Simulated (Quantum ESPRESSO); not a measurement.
# BN(110), H on both faces, stepped through the number of layers, part 9 of 10

Wanted: a table for BN(110), H on both faces against the number of layers, and what can be fitted to it.

Quantum ESPRESSO 7.5; plane-wave DFT, PBE, GBRV ultrasoft pseudopotentials.

So far. Step 11 (Relaxation with pw.x, 4 layers): The relaxation lowers the energy by 13 meV an atom. Step 14 (Relaxing the ions, 9 layers): The relaxation lowers the energy by 7 meV an atom.

### 15. Ground state, 9 layers

The input, m6.f0.in:

```
&control
  prefix = 'm6.f0'
  outdir = './out'
  pseudo_dir = './pseudo'
  calculation = 'scf'
  tprnfor = .true.
  tefield = .true.
  dipfield = .true.
/
&system
  ibrav = 0
  nat = 22
  ntyp = 3
  ecutwfc = 40
  ecutrho = 200
  occupations = 'smearing'
  smearing = 'fd'
  degauss = 0.002
  edir = 3
  emaxpos = 0.97
  eopreg = 0.04
  eamp = 0.0
  nbnd = 42
/
&electrons
  conv_thr = 1e-09
  mixing_beta = 0.4
  electron_maxstep = 120
  mixing_mode = 'plain'
/
ATOMIC_SPECIES
  H   1.0080  h_pbe_v1.4.uspp.F.UPF
  B   10.8100  b_pbe_v1.4.uspp.F.UPF
  N   14.0070  n_pbe_v1.2.uspp.F.UPF
CELL_PARAMETERS angstrom
  3.62362632200000 0.00000000000000 0.00000000000000
  0.00000000000000 2.56232690000000 0.00000000000000
  0.00000000000000 0.00000000000000 28.17761830348631
ATOMIC_POSITIONS crystal
  H   0.822917744200 0.000000000000 0.280686629400
  H   0.408213398800 0.500000000000 0.289660071600
  B   -0.000875019000 0.000000000000 0.317762303200
  N   0.243499270200 0.500000000000 0.319506150400
  B   0.502096536000 0.500000000000 0.363777944400
  N   0.749971839500 0.000000000000 0.363341653300
  B   0.000566893100 0.000000000000 0.408938179200
  N   0.250710275500 0.500000000000 0.409077079700
  B   0.500663587900 0.500000000000 0.454530840600
  N   0.750695080500 0.000000000000 0.454488453500
  B   0.000896814900 0.000000000000 0.500000000000
  N   0.250831059900 0.500000000000 0.500000000000
  B   0.500663587900 0.500000000000 0.545469159400
  N   0.750695080500 0.000000000000 0.545511546500
  B   0.000566893100 0.000000000000 0.591061820800
  N   0.250710275500 0.500000000000 0.590922920300
  B   0.502096536000 0.500000000000 0.636222055600
  N   0.749971839500 0.000000000000 0.636658346700
  B   -0.000875019000 0.000000000000 0.682237696800
  N   0.243499270200 0.500000000000 0.680493849600
  H   0.408213398800 0.500000000000 0.710339928400
  H   0.822917744200 0.000000000000 0.719313370600
K_POINTS automatic
  6 8 1 0 0 0
```

Launch:

```console
> OMP_NUM_THREADS=1 mpirun -n 4 pw.x -nk 2 -in m6.f0.in > m6.f0.out
```

Log:

```text
[banner, memory and clock lines left out]
Program PWSCF v.7.5 starts
[...]
number of electrons       =        76.00
     number of Kohn-Sham states=           42
     kinetic-energy cutoff     =      40.0000  Ry
     charge density cutoff     =     200.0000  Ry
[...]
number of k points=    26  Fermi-Dirac smearing, width (Ry)=  0.0020
[...]
Dense  grid:    84309 G-vectors     FFT dimensions: (  32,  24, 240)
[...]
negative rho (up, down):  9.261E-05 0.000E+00
[...]
Starting wfcs are   76 randomized atomic wfcs
[...]
negative rho (up, down):  1.295E-04 0.000E+00
[...]
estimated scf accuracy    <       2.36188296 Ry
[...]
negative rho (up, down):  2.618E-04 0.000E+00
[...]
estimated scf accuracy    <       0.24183474 Ry
[...]
negative rho (up, down):  3.733E-04 0.000E+00
[...]
estimated scf accuracy    <       0.06499255 Ry
[...]
negative rho (up, down):  4.433E-04 0.000E+00
[...]
estimated scf accuracy    <       0.00722622 Ry
[...]
negative rho (up, down):  4.741E-04 0.000E+00
[...]
estimated scf accuracy    <       0.00078672 Ry
[...]
negative rho (up, down):  4.959E-04 0.000E+00
[...]
estimated scf accuracy    <       0.00008420 Ry
[...]
negative rho (up, down):  5.072E-04 0.000E+00
[...]
estimated scf accuracy    <       0.00001346 Ry
[...]
negative rho (up, down):  5.142E-04 0.000E+00
[...]
estimated scf accuracy    <       0.00000198 Ry
[...]
negative rho (up, down):  5.182E-04 0.000E+00
[...]
estimated scf accuracy    <       0.00000077 Ry
[...]
negative rho (up, down):  5.206E-04 0.000E+00
[...]
estimated scf accuracy    <       0.00000018 Ry
[...]
negative rho (up, down):  5.219E-04 0.000E+00
[...]
estimated scf accuracy    <       0.00000013 Ry
[...]
negative rho (up, down):  5.228E-04 0.000E+00
[...]
estimated scf accuracy    <       0.00000004 Ry
[...]
negative rho (up, down):  5.233E-04 0.000E+00
[...]
Total length         51.1181 bohr
[...]
estimated scf accuracy    <          7.9E-09 Ry
[...]
negative rho (up, down):  5.240E-04 0.000E+00
[...]
Computed dipole along edir(3) :
        Dipole                0.0000 Ry au,          0.0000 Debye
        Dipole field          0.0000 Ry au,
        Potential amp.       -0.0000 Ry
        Total length         51.1181 bohr
[...]
the Fermi energy is     3.3690 ev
!    total energy              =    -245.03029484 Ry
     estimated scf accuracy    <          7.9E-11 Ry
     smearing contrib. (-TS)   =       0.00000000 Ry
     internal energy E=F+TS    =    -245.03029484 Ry
[...]
one-electron contribution =   -6217.28113507 Ry
     hartree contribution      =    3138.05552980 Ry
     xc contribution           =     -79.71293683 Ry
     ewald contribution        =    2913.90824726 Ry
     electric field correction =       0.00000000 Ry
     convergence has been achieved in  14 iterations
     negative rho (up, down):  5.240E-04 0.000E+00
[...]
Total force =     0.001089     Total SCF correction =     0.000025
[...]
```

The job ended after 50 s (4 MPI ranks of Arm Neoverse V2, shared host; peak memory 0.47 GiB).

Read from the output:

```
Fermi energy                         : 3.369 eV
dipole along the normal              : 0 e·Å
valence top, on the run's zero       : 1.663 eV
conduction bottom, on the run's zero : 5.716 eV
gap by band count                    : 4.052 eV
```

### 16. Ground state, 9 layers: field 0.1 V/Å

m6.f1.in is the input of step 15 with these lines changed:

```diff
@@ -1,3 +1,3 @@
 &control
-  prefix = 'm6.f0'
+  prefix = 'm6.f1'
   outdir = './out'
@@ -21,3 +21,3 @@
   eopreg = 0.04
-  eamp = 0.0
+  eamp = 0.00194469
   nbnd = 42
@@ -29,2 +29,3 @@
   mixing_mode = 'plain'
+  startingpot = 'file'
 /
```

Launch:

```console
> cp -r out/m6.f0.save out/m6.f1.save
> OMP_NUM_THREADS=1 mpirun -n 4 pw.x -nk 2 -in m6.f1.in > m6.f1.out
```

Log:

```text
[banner, memory and clock lines left out]
Program PWSCF v.7.5 starts
[...]
number of electrons       =        76.00
     number of Kohn-Sham states=           42
     kinetic-energy cutoff     =      40.0000  Ry
     charge density cutoff     =     200.0000  Ry
[...]
number of k points=    26  Fermi-Dirac smearing, width (Ry)=  0.0020
[...]
Dense  grid:    84309 G-vectors     FFT dimensions: (  32,  24, 240)
[...]
The initial density is read from file :
[...]
negative rho (up, down):  5.240E-04 0.000E+00
[...]
Starting wfcs are   76 randomized atomic wfcs
[...]
negative rho (up, down):  5.233E-04 0.000E+00
[...]
estimated scf accuracy    <       0.00307657 Ry
[...]
negative rho (up, down):  5.234E-04 0.000E+00
[...]
estimated scf accuracy    <       0.00172539 Ry
[...]
negative rho (up, down):  5.234E-04 0.000E+00
[...]
estimated scf accuracy    <       0.00002131 Ry
[...]
negative rho (up, down):  5.235E-04 0.000E+00
[...]
estimated scf accuracy    <       0.00000347 Ry
[...]
negative rho (up, down):  5.236E-04 0.000E+00
[...]
estimated scf accuracy    <       0.00000027 Ry
[...]
negative rho (up, down):  5.236E-04 0.000E+00
[...]
estimated scf accuracy    <       0.00000009 Ry
[...]
negative rho (up, down):  5.237E-04 0.000E+00
[...]
estimated scf accuracy    <       0.00000001 Ry
[...]
negative rho (up, down):  5.237E-04 0.000E+00
[...]
estimated scf accuracy    <       0.00000001 Ry
[...]
negative rho (up, down):  5.237E-04 0.000E+00
[...]
Computed dipole along edir(3) :
        Dipole                0.1042 Ry au,          0.2649 Debye
        Dipole field          0.0007 Ry au,
        E field amplitude [Ha a.u.]:  1.9447E-03
        Potential amp.        0.1230 Ry
        Total length         51.1181 bohr
[...]
the Fermi energy is     3.4725 ev
!    total energy              =    -245.03049721 Ry
     estimated scf accuracy    <          8.9E-10 Ry
     smearing contrib. (-TS)   =       0.00000000 Ry
     internal energy E=F+TS    =    -245.03049721 Ry
[...]
one-electron contribution =   -6217.27940237 Ry
     hartree contribution      =    3138.05386714 Ry
     xc contribution           =     -79.71288124 Ry
     ewald contribution        =    2913.90824726 Ry
     electric field correction =      -0.00032801 Ry
     convergence has been achieved in   9 iterations
     negative rho (up, down):  5.237E-04 0.000E+00
[...]
Total force =     0.006732     Total SCF correction =     0.000111
[...]
```

Run time: 41 s. Hardware: 4 MPI ranks; peak memory 0.47 GiB; 2.7 min of CPU time.

This step gave:

* free energy: -3333.8098 eV
* Fermi energy: 3.473 eV
* dipole along the normal: 0.05515 e·Å
* valence top, on the run's zero: 1.690 eV
* conduction bottom, on the run's zero: 5.528 eV
* gap by band count: 3.839 eV

### 17. Relaxation with pw.x, 11 layers

System of this step: BN(110), H on both faces, 11 layers. The cell holds 26 atoms: 4 H, 11 B and 11 N. Its edges and angles: a = 3.624 Å, b = 2.562 Å, c = 30.740 Å, α = 90.0°, β = 90.0°, γ = 90.0°. It derives from BN. Vacuum lies along c.

The input, m7.relax.in:

```
&control
  prefix = 'm7.relax'
  outdir = './out'
  pseudo_dir = './pseudo'
  nstep = 80
  forc_conv_thr = 0.0006
  calculation = 'relax'
/
&system
  ibrav = 0
  nat = 26
  ntyp = 3
  ecutwfc = 40
  ecutrho = 200
  occupations = 'smearing'
  smearing = 'fd'
  degauss = 0.002
/
&electrons
  conv_thr = 1e-08
  mixing_beta = 0.4
  electron_maxstep = 120
  mixing_mode = 'plain'
/
&ions
/
ATOMIC_SPECIES
  H   1.0080  h_pbe_v1.4.uspp.F.UPF
  B   10.8100  b_pbe_v1.4.uspp.F.UPF
  N   14.0070  n_pbe_v1.2.uspp.F.UPF
CELL_PARAMETERS angstrom
  3.62362632200000 0.00000000000000 0.00000000000000
  0.00000000000000 2.56232690000000 0.00000000000000
  0.00000000000000 0.00000000000000 30.73994520348630
ATOMIC_POSITIONS crystal
  H   0.809140406900 0.000000000000 0.259794412766
  H   0.420183137200 0.500000000000 0.263241383074
  B   0.000000000000 0.000000000000 0.291612600231
  N   0.250000000000 0.500000000000 0.291612600231
  B   0.500000000000 0.500000000000 0.333290080185
  N   0.750000000000 0.000000000000 0.333290080185
  B   0.000000000000 0.000000000000 0.374967560139
  N   0.250000000000 0.500000000000 0.374967560139
  B   0.500000000000 0.500000000000 0.416645040092
  N   0.750000000000 0.000000000000 0.416645040092
  B   0.000000000000 0.000000000000 0.458322520046
  N   0.250000000000 0.500000000000 0.458322520046
  B   0.500000000000 0.500000000000 0.500000000000
  N   0.750000000000 0.000000000000 0.500000000000
  B   0.000000000000 0.000000000000 0.541677479954
  N   0.250000000000 0.500000000000 0.541677479954
  B   0.500000000000 0.500000000000 0.583354959908
  N   0.750000000000 0.000000000000 0.583354959908
  B   0.000000000000 0.000000000000 0.625032439861
  N   0.250000000000 0.500000000000 0.625032439861
  B   0.500000000000 0.500000000000 0.666709919815
  N   0.750000000000 0.000000000000 0.666709919815
  B   0.000000000000 0.000000000000 0.708387399769
  N   0.250000000000 0.500000000000 0.708387399769
  H   0.420183137200 0.500000000000 0.736758616926
  H   0.809140406900 0.000000000000 0.740205587234
K_POINTS automatic
  6 8 1 0 0 0
```

Launch:

```console
> OMP_NUM_THREADS=1 mpirun -n 4 pw.x -nk 2 -in m7.relax.in > m7.relax.out
```

Log:

```text
[banner, memory and clock lines left out]
Program PWSCF v.7.5 starts
[...]
Message from routine setup:
[...]
number of electrons       =        92.00
     number of Kohn-Sham states=           55
     kinetic-energy cutoff     =      40.0000  Ry
     charge density cutoff     =     200.0000  Ry
[...]
number of k points=    20  Fermi-Dirac smearing, width (Ry)=  0.0020
[...]
Dense  grid:    91967 G-vectors     FFT dimensions: (  32,  24, 270)
[...]
negative rho (up, down):  8.938E-05 0.000E+00
     Starting wfcs are   92 randomized atomic wfcs
[...]
negative rho (up, down):  1.173E-04 0.000E+00
[...]
estimated scf accuracy    <       2.77994619 Ry
[...]
negative rho (up, down):  2.462E-04 0.000E+00
[...]
estimated scf accuracy    <       0.28342145 Ry
[...]
negative rho (up, down):  3.520E-04 0.000E+00
[...]
estimated scf accuracy    <       0.07709714 Ry
[...]
negative rho (up, down):  4.217E-04 0.000E+00
[...]
estimated scf accuracy    <       0.01132368 Ry
[...]
negative rho (up, down):  4.515E-04 0.000E+00
[...]
estimated scf accuracy    <       0.00094768 Ry
[...]
negative rho (up, down):  4.723E-04 0.000E+00
[...]
estimated scf accuracy    <       0.00015530 Ry
[...]
negative rho (up, down):  4.841E-04 0.000E+00
[...]
estimated scf accuracy    <       0.00004395 Ry
[...]
negative rho (up, down):  4.911E-04 0.000E+00
[...]
estimated scf accuracy    <       0.00000299 Ry
[...]
negative rho (up, down):  4.949E-04 0.000E+00
[...]
estimated scf accuracy    <       0.00000332 Ry
[...]
negative rho (up, down):  4.972E-04 0.000E+00
[...]
estimated scf accuracy    <       0.00000013 Ry
[...]
negative rho (up, down):  4.985E-04 0.000E+00
[...]
estimated scf accuracy    <       0.00000027 Ry
[...]
negative rho (up, down):  5.004E-04 0.000E+00
[...]
the Fermi energy is     4.9921 ev
!    total energy              =    -298.43915866 Ry
     estimated scf accuracy    <          9.4E-10 Ry
     smearing contrib. (-TS)   =       0.00000000 Ry
     internal energy E=F+TS    =    -298.43915866 Ry
[...]
one-electron contribution =   -8343.17121388 Ry
     hartree contribution      =    4210.17074517 Ry
     xc contribution           =     -96.73554297 Ry
     ewald contribution        =    3931.29685302 Ry
     convergence has been achieved in  12 iterations
     negative rho (up, down):  5.004E-04 0.000E+00
[...]
Total force =     0.095115     Total SCF correction =     0.000037
[...]
negative rho (up, down):  5.054E-04 0.000E+00
[...]
negative rho (up, down):  5.029E-04 0.000E+00
[...]
estimated scf accuracy    <       0.00141575 Ry
[...]
negative rho (up, down):  5.028E-04 0.000E+00
[...]
estimated scf accuracy    <       0.00014524 Ry
[...]
negative rho (up, down):  5.030E-04 0.000E+00
[...]
estimated scf accuracy    <       0.00003351 Ry
[...]
negative rho (up, down):  5.033E-04 0.000E+00
[...]
estimated scf accuracy    <       0.00000539 Ry
[...]
negative rho (up, down):  5.036E-04 0.000E+00
[...]
estimated scf accuracy    <       0.00000047 Ry
[...]
negative rho (up, down):  5.038E-04 0.000E+00
[...]
estimated scf accuracy    <       0.00000009 Ry
[...]
negative rho (up, down):  5.039E-04 0.000E+00
[...]
estimated scf accuracy    <       0.00000001 Ry
[...]
negative rho (up, down):  5.041E-04 0.000E+00
[...]
the Fermi energy is     4.9279 ev
!    total energy              =    -298.44452255 Ry
     estimated scf accuracy    <          1.1E-09 Ry
     smearing contrib. (-TS)   =       0.00000000 Ry
     internal energy E=F+TS    =    -298.44452255 Ry
[...]
one-electron contribution =   -8339.75278987 Ry
     hartree contribution      =    4208.33024021 Ry
     xc contribution           =     -96.76813603 Ry
     ewald contribution        =    3929.74616314 Ry
     convergence has been achieved in   8 iterations
     negative rho (up, down):  5.041E-04 0.000E+00
[...]
Total force =     0.058685     Total SCF correction =     0.000057
[...]
negative rho (up, down):  5.026E-04 0.000E+00
[...]
negative rho (up, down):  5.038E-04 0.000E+00
[...]
estimated scf accuracy    <       0.00086801 Ry
[...]
negative rho (up, down):  5.081E-04 0.000E+00
[...]
estimated scf accuracy    <       0.00017444 Ry
[...]
negative rho (up, down):  5.125E-04 0.000E+00
[...]
estimated scf accuracy    <       0.00003985 Ry
[...]
negative rho (up, down):  5.157E-04 0.000E+00
[...]
estimated scf accuracy    <       0.00000413 Ry
[...]
negative rho (up, down):  5.178E-04 0.000E+00
[...]
estimated scf accuracy    <       0.00000068 Ry
[...]
negative rho (up, down):  5.190E-04 0.000E+00
[...]
estimated scf accuracy    <       0.00000005 Ry
[...]
negative rho (up, down):  5.197E-04 0.000E+00
[...]
estimated scf accuracy    <          6.0E-09 Ry
[...]
negative rho (up, down):  5.208E-04 0.000E+00
[...]
the Fermi energy is     4.9470 ev
!    total energy              =    -298.44763561 Ry
     estimated scf accuracy    <          1.3E-09 Ry
     smearing contrib. (-TS)   =       0.00000000 Ry
     internal energy E=F+TS    =    -298.44763561 Ry
[...]
one-electron contribution =   -8343.48539963 Ry
     hartree contribution      =    4210.22737909 Ry
     xc contribution           =     -96.77963122 Ry
     ewald contribution        =    3931.59001614 Ry
     convergence has been achieved in   8 iterations
     negative rho (up, down):  5.208E-04 0.000E+00
[...]
Total force =     0.035705     Total SCF correction =     0.000129
[...]
negative rho (up, down):  5.193E-04 0.000E+00
[...]
negative rho (up, down):  5.225E-04 0.000E+00
[...]
estimated scf accuracy    <       0.00049666 Ry
[...]
negative rho (up, down):  5.268E-04 0.000E+00
[...]
estimated scf accuracy    <       0.00008960 Ry
[...]
negative rho (up, down):  5.303E-04 0.000E+00
[...]
estimated scf accuracy    <       0.00001556 Ry
[...]
negative rho (up, down):  5.327E-04 0.000E+00
[...]
estimated scf accuracy    <       0.00000260 Ry
[...]
negative rho (up, down):  5.344E-04 0.000E+00
[...]
estimated scf accuracy    <       0.00000037 Ry
[...]
negative rho (up, down):  5.353E-04 0.000E+00
[...]
estimated scf accuracy    <       0.00000004 Ry
[...]
negative rho (up, down):  5.358E-04 0.000E+00
[...]
estimated scf accuracy    <          3.5E-09 Ry
[...]
negative rho (up, down):  5.366E-04 0.000E+00
[...]
the Fermi energy is     4.9297 ev
!    total energy              =    -298.44915432 Ry
     estimated scf accuracy    <          5.6E-10 Ry
     smearing contrib. (-TS)   =       0.00000000 Ry
     internal energy E=F+TS    =    -298.44915432 Ry
[...]
one-electron contribution =   -8346.19794537 Ry
     hartree contribution      =    4211.50972860 Ry
     xc contribution           =     -96.78984355 Ry
     ewald contribution        =    3933.02890600 Ry
     convergence has been achieved in   8 iterations
     negative rho (up, down):  5.366E-04 0.000E+00
[...]
Total force =     0.024343     Total SCF correction =     0.000055
[...]
negative rho (up, down):  5.334E-04 0.000E+00
[...]
negative rho (up, down):  5.376E-04 0.000E+00
[...]
estimated scf accuracy    <       0.00022283 Ry
[...]
negative rho (up, down):  5.416E-04 0.000E+00
[...]
estimated scf accuracy    <       0.00004716 Ry
[...]
negative rho (up, down):  5.442E-04 0.000E+00
[...]
estimated scf accuracy    <       0.00000501 Ry
[...]
negative rho (up, down):  5.459E-04 0.000E+00
[...]
estimated scf accuracy    <       0.00000119 Ry
[...]
negative rho (up, down):  5.468E-04 0.000E+00
[...]
estimated scf accuracy    <       0.00000015 Ry
[...]
negative rho (up, down):  5.474E-04 0.000E+00
[...]
estimated scf accuracy    <       0.00000002 Ry
[...]
negative rho (up, down):  5.477E-04 0.000E+00
[...]
estimated scf accuracy    <          2.4E-09 Ry
[...]
negative rho (up, down):  5.482E-04 0.000E+00
[...]
negative rho (up, down):  5.527E-04 0.000E+00
[...]
negative rho (up, down):  5.541E-04 0.000E+00
[...]
estimated scf accuracy    <       0.00007072 Ry
[...]
negative rho (up, down):  5.553E-04 0.000E+00
[...]
estimated scf accuracy    <       0.00001435 Ry
[...]
negative rho (up, down):  5.561E-04 0.000E+00
[...]
estimated scf accuracy    <       0.00000106 Ry
[...]
negative rho (up, down):  5.565E-04 0.000E+00
[...]
estimated scf accuracy    <       0.00000016 Ry
[...]
negative rho (up, down):  5.567E-04 0.000E+00
[...]
estimated scf accuracy    <       0.00000003 Ry
[...]
negative rho (up, down):  5.568E-04 0.000E+00
[...]
estimated scf accuracy    <          3.5E-09 Ry
[...]
negative rho (up, down):  5.570E-04 0.000E+00
[...]
the Fermi energy is     4.9235 ev
!    total energy              =    -298.45057191 Ry
     estimated scf accuracy    <          3.6E-10 Ry
     smearing contrib. (-TS)   =       0.00000000 Ry
     internal energy E=F+TS    =    -298.45057191 Ry
[...]
one-electron contribution =   -8355.08633490 Ry
     hartree contribution      =    4215.85001502 Ry
     xc contribution           =     -96.79620030 Ry
     ewald contribution        =    3937.58194827 Ry
     convergence has been achieved in   7 iterations
     negative rho (up, down):  5.570E-04 0.000E+00
[...]
Total force =     0.009468     Total SCF correction =     0.000037
[...]
```

Run time: 6.4 min. Hardware: 4 MPI ranks; peak memory 0.54 GiB; 25 min of CPU time.

Relaxation path:

| step | energy less that of the first step (eV) | largest force (eV/Å) |
| --- | --- | --- |
| 1 | 0.0000 | 1.4646 |
| 2 | -0.0730 | 0.8868 |
| 3 | -0.1153 | 0.3054 |
| 4 | -0.1360 | 0.2546 |
| 5 | -0.1460 | 0.1976 |
| 6 | -0.1521 | 0.1286 |
| 7 | -0.1553 | 0.0949 |
| 8 | -0.1569 | 0.0636 |
| 9 | -0.1577 | 0.0396 |
| 10 | -0.1580 | 0.0276 |
| 11 | -0.1582 | 0.0119 |

The atoms that moved most (Å):

| atom | dx | dy | dz | length |
| --- | --- | --- | --- | --- |
| H1 | 0.047 | 0.000 | -0.077 | 0.090 |
| H26 | 0.047 | 0.000 | 0.077 | 0.090 |
| H2 | -0.044 | 0.000 | 0.070 | 0.083 |
| H25 | -0.044 | 0.000 | -0.070 | 0.083 |
| N24 | -0.025 | 0.000 | -0.038 | 0.046 |
| N4 | -0.025 | 0.000 | 0.038 | 0.046 |
| B3 | -0.005 | 0.000 | -0.010 | 0.012 |
| B23 | -0.005 | 0.000 | 0.010 | 0.012 |

The relaxation lowers the energy by 6 meV an atom.

Read from the output:

| Quantity | Value |
| --- | --- |
| free energy | -4060.6298 eV |
| Fermi energy | 4.925 eV |

(Continued in part 10 of 10.)

[Logs are printed without paths, hosts, clocks, repeated set-up lines and the standing remarks that a program may print on its own settings, such as how far it seeks lower states.]

[Hosts, paths, dates, database ids (printed as entryN), source tags and the programs' standing remarks are cut or masked in the printed files.]

[Maps of the electrostatic potential energy from the unnamed code leave out the sawtooth potential of an applied field or a dipole correction, so their vacuum need not be flat; planar profiles and work functions include it.]
